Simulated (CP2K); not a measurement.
# Core excitations of 3-methoxypyridine, part 2 of 2

Wanted: line positions and strengths at the N K edge of 3-methoxypyridine.

CP2K 2026.2; core excitations of 3-methoxypyridine by linear-response TDDFT with core-valence separation.

So far. Step 4 (GW2X correction, N K edge): Against PBEh(45%) in aug-cc-pVDZ, the leading line moves by +4.82 eV, to 399.60 eV. Step 5 (Another functional, N K edge): For N7 the rule picks another line of the list in the two runs, so no shift is given.

**6. GW2X on another functional, N K edge**

Level of this step: core excitations by linear-response TDDFT with core-valence separation, all-electron GAPW, BHandHLYP, GW2X correction of the core level (CP2K).

Changed: functional from PBEh(45%) to BHandHLYP and GW2X switched on. The orbitals of the earlier run with this functional and basis are copied in, so most of the SCF is skipped.

The input, run.inp:

```
&GLOBAL
  PROJECT mol
  RUN_TYPE ENERGY
  PRINT_LEVEL LOW
  PREFERRED_DIAG_LIBRARY SCALAPACK
&END GLOBAL
&FORCE_EVAL
  &DFT
    BASIS_SET_FILE_NAME EMSL_BASIS_SETS
    POTENTIAL_FILE_NAME POTENTIAL
    AUTO_BASIS RI_XAS MEDIUM
    CHARGE 0
    &MGRID
      CUTOFF 300
      REL_CUTOFF 50
      NGRIDS 5
    &END MGRID
    &QS
      METHOD GAPW
    &END QS
    &POISSON
      PERIODIC NONE
      PSOLVER WAVELET
    &END POISSON
    &SCF
      SCF_GUESS RESTART
      EPS_SCF 1.0E-07
      MAX_SCF 60
    &END SCF
    &XC
      &XC_FUNCTIONAL
        &HYB_GGA_XC_BHANDHLYP
        &END HYB_GGA_XC_BHANDHLYP
      &END XC_FUNCTIONAL
      &HF
        FRACTION 0.5
        &MEMORY
          MAX_MEMORY 4800
        &END MEMORY
      &END HF
    &END XC
    &XAS_TDP
      &DONOR_STATES
        DEFINE_EXCITED BY_INDEX
        ATOM_LIST 7
        STATE_TYPES 1s
        N_SEARCH 8
        LOCALIZE
      &END DONOR_STATES
      TAMM_DANCOFF T
      N_EXCITED 30
      GRID N 150 200
      &KERNEL
        RI_REGION 3
        &XC_FUNCTIONAL
          &HYB_GGA_XC_BHANDHLYP
          &END HYB_GGA_XC_BHANDHLYP
        &END XC_FUNCTIONAL
        &EXACT_EXCHANGE
          FRACTION 0.5
        &END EXACT_EXCHANGE
      &END KERNEL
      &GW2X
      &END GW2X
    &END XAS_TDP
    &LOCALIZE
    &END LOCALIZE
  &END DFT
  &SUBSYS
    &CELL
      ABC 16 16 16
      PERIODIC NONE
    &END CELL
    &TOPOLOGY
      &CENTER_COORDINATES
      &END CENTER_COORDINATES
    &END TOPOLOGY
    &COORD
      C    -2.464612   -0.548433   -0.080769
      O    -1.649163    0.628200   -0.170940
      C    -0.293255    0.458397   -0.073335
      C     0.365260   -0.762914    0.102507
      C     1.761753   -0.746211    0.187000
      C     2.437547    0.468585    0.095098
      N     1.807570    1.649545   -0.076668
      C     0.476077    1.635315   -0.159085
      H    -2.236619   -1.254297   -0.895079
      H    -2.332887   -1.050841    0.890183
      H    -3.498515   -0.201188   -0.175644
      H    -0.180232   -1.701760    0.173355
      H     2.314875   -1.675450    0.322562
      H     3.526594    0.509394    0.160297
      H    -0.034392    2.591658   -0.299481
    &END COORD
    &KIND C
      BASIS_SET aug-cc-pVDZ
      POTENTIAL ALL
    &END KIND
    &KIND O
      BASIS_SET aug-cc-pVDZ
      POTENTIAL ALL
    &END KIND
    &KIND N
      BASIS_SET aug-cc-pVDZ
      POTENTIAL ALL
    &END KIND
    &KIND H
      BASIS_SET aug-cc-pVDZ
      POTENTIAL ALL
    &END KIND
  &END SUBSYS
&END FORCE_EVAL
```

Launch:

```console
> OMP_NUM_THREADS=2 cp2k.psmp -i run.inp -o run.out
```

Numbers of over 12 decimals in the logs are rounded to 6 here.

The log of the run:

```text
 [... SCF ...]
 Total energy:                                              -362.631262
 [...]
  # Start of calculations for donor state of type 1s for atom   7 of kind N
    The following localized MO(s) have been associated with the donor state(s)
    based on the overlap with the components of a minimal STO basis:
                                             Spin   MO index     overlap(sum)
                                                1          2          0.99224
[...]
4                        0.000072
      Final GW2X shift for this donor MO (eV):   1.945893
    Calculations done:
    First singlet XAS excitation energy (eV):                398.227034
    Ionization potentials for XPS (GW2X):                    405.171867
  !===========================================================================!
  !     End of TDDFPT driven X-rays absorption spectroscopy calculations      !
  !===========================================================================!
 ENERGY| Total FORCE_EVAL ( QS ) energy [hartree]           -360.596693
```

The job ended after 56 s (2 threads of Arm Neoverse V1, shared host; peak memory 4.1 GiB; 99 s of CPU time).

The closing ENERGY line (-360.597 Ha) differs from the SCF total energy (-362.631 Ha); it is printed after the GW2X step and isn't used here.

For N7 the rule picks another line of the list in the two runs, so no shift is given.

| atom | GW2X shift (eV) | core ionisation energy (eV) | leading line (eV) | term value (eV) |
| --- | --- | --- | --- | --- |
| N7 | 1.95 | 405.17 | 399.04 | 6.13 |

**7. Another basis, N K edge**

Changed: basis from aug-cc-pVDZ to 6-31G*.

The input, run.inp:

```
&GLOBAL
  PROJECT mol
  RUN_TYPE ENERGY
  PRINT_LEVEL LOW
  PREFERRED_DIAG_LIBRARY SCALAPACK
&END GLOBAL
&FORCE_EVAL
  &DFT
    BASIS_SET_FILE_NAME EMSL_BASIS_SETS
    POTENTIAL_FILE_NAME POTENTIAL
    AUTO_BASIS RI_XAS MEDIUM
    CHARGE 0
    &MGRID
      CUTOFF 300
      REL_CUTOFF 50
      NGRIDS 5
    &END MGRID
    &QS
      METHOD GAPW
    &END QS
    &POISSON
      PERIODIC NONE
      PSOLVER WAVELET
    &END POISSON
    &SCF
      SCF_GUESS ATOMIC
      EPS_SCF 1.0E-07
      MAX_SCF 60
    &END SCF
    &XC
      &XC_FUNCTIONAL
        &HYB_GGA_XC_PBEH
          _BETA 0.45
        &END HYB_GGA_XC_PBEH
      &END XC_FUNCTIONAL
      &HF
        FRACTION 0.45
        &MEMORY
          MAX_MEMORY 4800
        &END MEMORY
      &END HF
    &END XC
    &XAS_TDP
      &DONOR_STATES
        DEFINE_EXCITED BY_INDEX
        ATOM_LIST 7
        STATE_TYPES 1s
        N_SEARCH 8
        LOCALIZE
      &END DONOR_STATES
      TAMM_DANCOFF T
      N_EXCITED 30
      GRID N 150 200
      &KERNEL
        RI_REGION 3
        &XC_FUNCTIONAL
          &HYB_GGA_XC_PBEH
            _BETA 0.45
          &END HYB_GGA_XC_PBEH
        &END XC_FUNCTIONAL
        &EXACT_EXCHANGE
          FRACTION 0.45
        &END EXACT_EXCHANGE
      &END KERNEL
    &END XAS_TDP
    &LOCALIZE
    &END LOCALIZE
  &END DFT
  &SUBSYS
    &CELL
      ABC 16 16 16
      PERIODIC NONE
    &END CELL
    &TOPOLOGY
      &CENTER_COORDINATES
      &END CENTER_COORDINATES
    &END TOPOLOGY
    &COORD
      C    -2.464612   -0.548433   -0.080769
      O    -1.649163    0.628200   -0.170940
      C    -0.293255    0.458397   -0.073335
      C     0.365260   -0.762914    0.102507
      C     1.761753   -0.746211    0.187000
      C     2.437547    0.468585    0.095098
      N     1.807570    1.649545   -0.076668
      C     0.476077    1.635315   -0.159085
      H    -2.236619   -1.254297   -0.895079
      H    -2.332887   -1.050841    0.890183
      H    -3.498515   -0.201188   -0.175644
      H    -0.180232   -1.701760    0.173355
      H     2.314875   -1.675450    0.322562
      H     3.526594    0.509394    0.160297
      H    -0.034392    2.591658   -0.299481
    &END COORD
    &KIND C
      BASIS_SET 6-31G*
      POTENTIAL ALL
    &END KIND
    &KIND O
      BASIS_SET 6-31G*
      POTENTIAL ALL
    &END KIND
    &KIND N
      BASIS_SET 6-31G*
      POTENTIAL ALL
    &END KIND
    &KIND H
      BASIS_SET 6-31G*
      POTENTIAL ALL
    &END KIND
  &END SUBSYS
&END FORCE_EVAL
```

The log of the run:

```text
 [... SCF ...]
 Total energy:                                              -362.404073
 [...]
  # Start of calculations for donor state of type 1s for atom   7 of kind N
    The following localized MO(s) have been associated with the donor state(s)
    based on the overlap with the components of a minimal STO basis:
                                             Spin   MO index     overlap(sum)
                                                1          2          0.99686
    The next best overlap for spin 1 is 0.00000 for MO with index    1
    Mulliken population analysis retricted to the associated MO(s) yields:
                                                  Spin  MO index     charge
                                                     1         2      0.997
    Calculations done:
    First singlet XAS excitation energy (eV):                394.810089
  !===========================================================================!
  !     End of TDDFPT driven X-rays absorption spectroscopy calculations      !
  !===========================================================================!
 ENERGY| Total FORCE_EVAL ( QS ) energy [hartree]           -362.404073
```

The job ended after 92 s (2 threads; peak memory 2.3 GiB; 2.3 min of CPU time).

Against PBEh(45%) in aug-cc-pVDZ, the leading line moves by +0.03 eV, to 394.81 eV. The next line of N7 over the strength cut lies 6.74 eV higher, against 6.91.

| atom | energy (eV) | states | strength, one atom |
| --- | --- | --- | --- |
| N7 (bonded to 2 C) | 394.81 | 1 | 0.0523 |
|  | 401.55 | 1 | 0.0048 |
|  | 402.35 | 1 | 0.0053 |
|  | 402.46 | 1 | 0.0082 |

**8. Full TDDFT, N K edge**

Changed: the Tamm–Dancoff approximation dropped. The orbitals of the earlier run with this functional and basis are copied in, so most of the SCF is skipped.

The input, run.inp:

```
&GLOBAL
  PROJECT mol
  RUN_TYPE ENERGY
  PRINT_LEVEL LOW
  PREFERRED_DIAG_LIBRARY SCALAPACK
&END GLOBAL
&FORCE_EVAL
  &DFT
    BASIS_SET_FILE_NAME EMSL_BASIS_SETS
    POTENTIAL_FILE_NAME POTENTIAL
    AUTO_BASIS RI_XAS MEDIUM
    CHARGE 0
    &MGRID
      CUTOFF 300
      REL_CUTOFF 50
      NGRIDS 5
    &END MGRID
    &QS
      METHOD GAPW
    &END QS
    &POISSON
      PERIODIC NONE
      PSOLVER WAVELET
    &END POISSON
    &SCF
      SCF_GUESS RESTART
      EPS_SCF 1.0E-07
      MAX_SCF 60
    &END SCF
    &XC
      &XC_FUNCTIONAL
        &HYB_GGA_XC_PBEH
          _BETA 0.45
        &END HYB_GGA_XC_PBEH
      &END XC_FUNCTIONAL
      &HF
        FRACTION 0.45
        &MEMORY
          MAX_MEMORY 4800
        &END MEMORY
      &END HF
    &END XC
    &XAS_TDP
      &DONOR_STATES
        DEFINE_EXCITED BY_INDEX
        ATOM_LIST 7
        STATE_TYPES 1s
        N_SEARCH 8
        LOCALIZE
      &END DONOR_STATES
      TAMM_DANCOFF F
      N_EXCITED 30
      GRID N 150 200
      &KERNEL
        RI_REGION 3
        &XC_FUNCTIONAL
          &HYB_GGA_XC_PBEH
            _BETA 0.45
          &END HYB_GGA_XC_PBEH
        &END XC_FUNCTIONAL
        &EXACT_EXCHANGE
          FRACTION 0.45
        &END EXACT_EXCHANGE
      &END KERNEL
    &END XAS_TDP
    &LOCALIZE
    &END LOCALIZE
  &END DFT
  &SUBSYS
    &CELL
      ABC 16 16 16
      PERIODIC NONE
    &END CELL
    &TOPOLOGY
      &CENTER_COORDINATES
      &END CENTER_COORDINATES
    &END TOPOLOGY
    &COORD
      C    -2.464612   -0.548433   -0.080769
      O    -1.649163    0.628200   -0.170940
      C    -0.293255    0.458397   -0.073335
      C     0.365260   -0.762914    0.102507
      C     1.761753   -0.746211    0.187000
      C     2.437547    0.468585    0.095098
      N     1.807570    1.649545   -0.076668
      C     0.476077    1.635315   -0.159085
      H    -2.236619   -1.254297   -0.895079
      H    -2.332887   -1.050841    0.890183
      H    -3.498515   -0.201188   -0.175644
      H    -0.180232   -1.701760    0.173355
      H     2.314875   -1.675450    0.322562
      H     3.526594    0.509394    0.160297
      H    -0.034392    2.591658   -0.299481
    &END COORD
    &KIND C
      BASIS_SET aug-cc-pVDZ
      POTENTIAL ALL
    &END KIND
    &KIND O
      BASIS_SET aug-cc-pVDZ
      POTENTIAL ALL
    &END KIND
    &KIND N
      BASIS_SET aug-cc-pVDZ
      POTENTIAL ALL
    &END KIND
    &KIND H
      BASIS_SET aug-cc-pVDZ
      POTENTIAL ALL
    &END KIND
  &END SUBSYS
&END FORCE_EVAL
```

The log of the run:

```text
 [... SCF ...]
 Total energy:                                              -362.456065
 [...]
  # Start of calculations for donor state of type 1s for atom   7 of kind N
    The following localized MO(s) have been associated with the donor state(s)
    based on the overlap with the components of a minimal STO basis:
                                             Spin   MO index     overlap(sum)
                                                1          2          0.99225
    The next best overlap for spin 1 is 0.00000 for MO with index    1
    Mulliken population analysis retricted to the associated MO(s) yields:
                                                  Spin  MO index     charge
                                                     1         2      0.992
    Calculations done:
    First singlet XAS excitation energy (eV):                394.781726
  !===========================================================================!
  !     End of TDDFPT driven X-rays absorption spectroscopy calculations      !
  !===========================================================================!
 ENERGY| Total FORCE_EVAL ( QS ) energy [hartree]           -362.456065
```

Run time: 50 s. Hardware: 2 threads; peak memory 3.9 GiB.

Against PBEh(45%) in aug-cc-pVDZ, the leading lines stay where they were.

**9. Scalar relativity, N K edge**

Changed: relativity from none to ZORA.

The input, run.inp:

```
&GLOBAL
  PROJECT mol
  RUN_TYPE ENERGY
  PRINT_LEVEL LOW
  PREFERRED_DIAG_LIBRARY SCALAPACK
&END GLOBAL
&FORCE_EVAL
  &DFT
    BASIS_SET_FILE_NAME EMSL_BASIS_SETS
    POTENTIAL_FILE_NAME POTENTIAL
    AUTO_BASIS RI_XAS MEDIUM
    CHARGE 0
    &MGRID
      CUTOFF 300
      REL_CUTOFF 50
      NGRIDS 5
    &END MGRID
    &QS
      METHOD GAPW
    &END QS
    &POISSON
      PERIODIC NONE
      PSOLVER WAVELET
    &END POISSON
    &SCF
      SCF_GUESS ATOMIC
      EPS_SCF 1.0E-07
      MAX_SCF 60
    &END SCF
    &RELATIVISTIC
      METHOD ZORA
      ZORA_TYPE MP
      TRANSFORMATION ATOM
    &END RELATIVISTIC
    &XC
      &XC_FUNCTIONAL
        &HYB_GGA_XC_PBEH
          _BETA 0.45
        &END HYB_GGA_XC_PBEH
      &END XC_FUNCTIONAL
      &HF
        FRACTION 0.45
        &MEMORY
          MAX_MEMORY 4800
        &END MEMORY
      &END HF
    &END XC
    &XAS_TDP
      &DONOR_STATES
        DEFINE_EXCITED BY_INDEX
        ATOM_LIST 7
        STATE_TYPES 1s
        N_SEARCH 8
        LOCALIZE
      &END DONOR_STATES
      TAMM_DANCOFF T
      N_EXCITED 30
      GRID N 150 200
      &KERNEL
        RI_REGION 3
        &XC_FUNCTIONAL
          &HYB_GGA_XC_PBEH
            _BETA 0.45
          &END HYB_GGA_XC_PBEH
        &END XC_FUNCTIONAL
        &EXACT_EXCHANGE
          FRACTION 0.45
        &END EXACT_EXCHANGE
      &END KERNEL
    &END XAS_TDP
    &LOCALIZE
    &END LOCALIZE
  &END DFT
  &SUBSYS
    &CELL
      ABC 16 16 16
      PERIODIC NONE
    &END CELL
    &TOPOLOGY
      &CENTER_COORDINATES
      &END CENTER_COORDINATES
    &END TOPOLOGY
    &COORD
      C    -2.464612   -0.548433   -0.080769
      O    -1.649163    0.628200   -0.170940
      C    -0.293255    0.458397   -0.073335
      C     0.365260   -0.762914    0.102507
      C     1.761753   -0.746211    0.187000
      C     2.437547    0.468585    0.095098
      N     1.807570    1.649545   -0.076668
      C     0.476077    1.635315   -0.159085
      H    -2.236619   -1.254297   -0.895079
      H    -2.332887   -1.050841    0.890183
      H    -3.498515   -0.201188   -0.175644
      H    -0.180232   -1.701760    0.173355
      H     2.314875   -1.675450    0.322562
      H     3.526594    0.509394    0.160297
      H    -0.034392    2.591658   -0.299481
    &END COORD
    &KIND C
      BASIS_SET aug-cc-pVDZ
      POTENTIAL ALL
    &END KIND
    &KIND O
      BASIS_SET aug-cc-pVDZ
      POTENTIAL ALL
    &END KIND
    &KIND N
      BASIS_SET aug-cc-pVDZ
      POTENTIAL ALL
    &END KIND
    &KIND H
      BASIS_SET aug-cc-pVDZ
      POTENTIAL ALL
    &END KIND
  &END SUBSYS
&END FORCE_EVAL
```

The log of the run:

```text
 [... SCF ...]
 Total energy:                                              -362.692515
 [...]
  # Start of calculations for donor state of type 1s for atom   7 of kind N
    The following localized MO(s) have been associated with the donor state(s)
    based on the overlap with the components of a minimal STO basis:
                                             Spin   MO index     overlap(sum)
                                                1          2          0.98750
    The next best overlap for spin 1 is 0.00000 for MO with index    1
    Mulliken population analysis retricted to the associated MO(s) yields:
                                                  Spin  MO index     charge
                                                     1         2      0.987
    Calculations done:
    First singlet XAS excitation energy (eV):                395.333808
  !===========================================================================!
  !     End of TDDFPT driven X-rays absorption spectroscopy calculations      !
  !===========================================================================!
 ENERGY| Total FORCE_EVAL ( QS ) energy [hartree]           -362.692515
```

Elapsed: 3.2 min, on 2 threads; peak memory 3.9 GiB; 5.7 min of CPU time.

Against PBEh(45%) in aug-cc-pVDZ, the leading line moves by +0.55 eV, to 395.33 eV.

**10. A changed run, N K edge**

In this try the input is made faulty on purpose, to show what that does.

The input, run.inp:

```
&GLOBAL
  PROJECT mol
  RUN_TYPE ENERGY
  PRINT_LEVEL LOW
  PREFERRED_DIAG_LIBRARY SCALAPACK
&END GLOBAL
&FORCE_EVAL
  &DFT
    BASIS_SET_FILE_NAME EMSL_BASIS_SETS
    POTENTIAL_FILE_NAME POTENTIAL
    AUTO_BASIS RI_XAS MEDIUM
    CHARGE 0
    &MGRID
      CUTOFF 300
      REL_CUTOFF 50
      NGRIDS 5
    &END MGRID
    &QS
      METHOD GAPW
    &END QS
    &POISSON
      PERIODIC NONE
      PSOLVER WAVELET
    &END POISSON
    &SCF
      SCF_GUESS ATOMIC
      EPS_SCF 1.0E-07
      MAX_SCF 60
    &END SCF
    &XC
      &XC_FUNCTIONAL
        &HYB_GGA_XC_PBEH
          _BETA 0.45
        &END HYB_GGA_XC_PBEH
      &END XC_FUNCTIONAL
      &HF
        FRACTION 0.45
        &MEMORY
          MAX_MEMORY 4800
        &END MEMORY
      &END HF
    &END XC
    &XAS_TDP
      &DONOR_STATES
        DEFINE_EXCITED BY_INDEX
        ATOM_LIST 7
        STATE_TYPES 1s
        N_SEARCH 8
        LOCALIZE
      &END DONOR_STATES
      TAMM_DANCOFF T
      N_EXCITED 30
      GRID N 150 200
      &KERNEL
        RI_REGION 3
        &XC_FUNCTIONAL
          &HYB_GGA_XC_PBEH
            _BETA 0.45
          &END HYB_GGA_XC_PBEH
        &END XC_FUNCTIONAL
        &EXACT_EXCHANGE
          FRACTION 0.45
        &END EXACT_EXCHANGE
      &END KERNEL
    &END XAS_TDP
    &LOCALIZE
    &END LOCALIZE
  &END DFT
  &SUBSYS
    &CELL
      ABC 10 10 10
      PERIODIC NONE
    &END CELL
    &TOPOLOGY
      &CENTER_COORDINATES
      &END CENTER_COORDINATES
    &END TOPOLOGY
    &COORD
      C    -2.464612   -0.548433   -0.080769
      O    -1.649163    0.628200   -0.170940
      C    -0.293255    0.458397   -0.073335
      C     0.365260   -0.762914    0.102507
      C     1.761753   -0.746211    0.187000
      C     2.437547    0.468585    0.095098
      N     1.807570    1.649545   -0.076668
      C     0.476077    1.635315   -0.159085
      H    -2.236619   -1.254297   -0.895079
      H    -2.332887   -1.050841    0.890183
      H    -3.498515   -0.201188   -0.175644
      H    -0.180232   -1.701760    0.173355
      H     2.314875   -1.675450    0.322562
      H     3.526594    0.509394    0.160297
      H    -0.034392    2.591658   -0.299481
    &END COORD
    &KIND C
      BASIS_SET aug-cc-pVDZ
      POTENTIAL ALL
    &END KIND
    &KIND O
      BASIS_SET aug-cc-pVDZ
      POTENTIAL ALL
    &END KIND
    &KIND N
      BASIS_SET aug-cc-pVDZ
      POTENTIAL ALL
    &END KIND
    &KIND H
      BASIS_SET aug-cc-pVDZ
      POTENTIAL ALL
    &END KIND
  &END SUBSYS
&END FORCE_EVAL
```

The log of the run:

```text
 [... SCF ...]
 *** WARNING in pw/ps_wavelet_methods.F:234 :: Density non-zero on the ***
 *** edges of the unit cell: wrong results in WAVELET solver           ***
 *** WARNING in pw/ps_wavelet_methods.F:234 :: Density non-zero on the ***
 *** edges of the unit cell: wrong results in WAVELET solver           ***
 *** WARNING in pw/ps_wavelet_methods.F:234 :: Density non-zero on the ***
 *** edges of the unit cell: wrong results in WAVELET solver           ***
 *** WARNING in pw/ps_wavelet_methods.F:234 :: Density non-zero on the ***
[...]
Mulliken population analysis retricted to the associated MO(s) yields:
                                                  Spin  MO index     charge
                                                     1         2      0.992
    Calculations done:
    First singlet XAS excitation energy (eV):                394.783562
  !===========================================================================!
  !     End of TDDFPT driven X-rays absorption spectroscopy calculations      !
  !===========================================================================!
 ENERGY| Total FORCE_EVAL ( QS ) energy [hartree]           -362.456247
[key lines of the parts left out:]
Total energy:                                              -362.456247
```

Elapsed: 1.8 min, on 2 threads; peak memory 2.6 GiB.

The input has a fault: the box is far too small for the diffuse states. Against PBEh(45%) in aug-cc-pVDZ, the leading lines stay where they were. The next line of N7 over the strength cut lies 7.19 eV higher, against 6.91.

| atom | energy (eV) | states | strength, one atom |
| --- | --- | --- | --- |
| N7 (bonded to 2 C) | 394.78 | 1 | 0.0528 |
|  | 401.97 | 1 | 0.0049 |
|  | 402.09 | 1 | 0.0041 |
|  | 402.31 | 1 | 0.0025 |

**11. The N K edge level by level**

| level | exact exchange (%) | N7 (eV) |
| --- | --- | --- |
| PBEh(45%) | 45 | 394.78 |
| BHandHLYP | 50 | 397.09* |
| PBEh(45%) + GW2X | 45 | 399.60 |
| BHandHLYP + GW2X | 50 | 399.04* |

Leading lines; a star marks one with a weaker line over the strength cut below it.

**12. Outcome**

| Item | Value |
| --- | --- |
| N 1s ionisation energy, PBEh(45%) + GW2X | N7 405.40 eV |
| N K edge, leading lines, PBEh(45%) + GW2X | N7 399.60 eV |

**Reading.** ZORA raises the N K line by 0.55 eV in this basis. Lines are vertical, at one geometry, with no vibrational structure. GW2X ionisation energies and lines can be off by 1 to 2 eV either way, and a good line position may hide errors that cancel. These values hold no scalar relativity, about 0.2 eV for N 1s. Rydberg lines, and the discretised continuum above threshold, depend on the basis and the box.

[Banner, clock and machine lines of the logs are left out without a mark of their own.]

[Logs are printed without paths, hosts, clocks, repeated set-up lines and the standing remarks that a program may print on its own settings, such as how far it seeks lower states.]

[Hosts, paths, dates, database ids (printed as entryN), source tags and the programs' standing remarks are cut or masked in the printed files.]
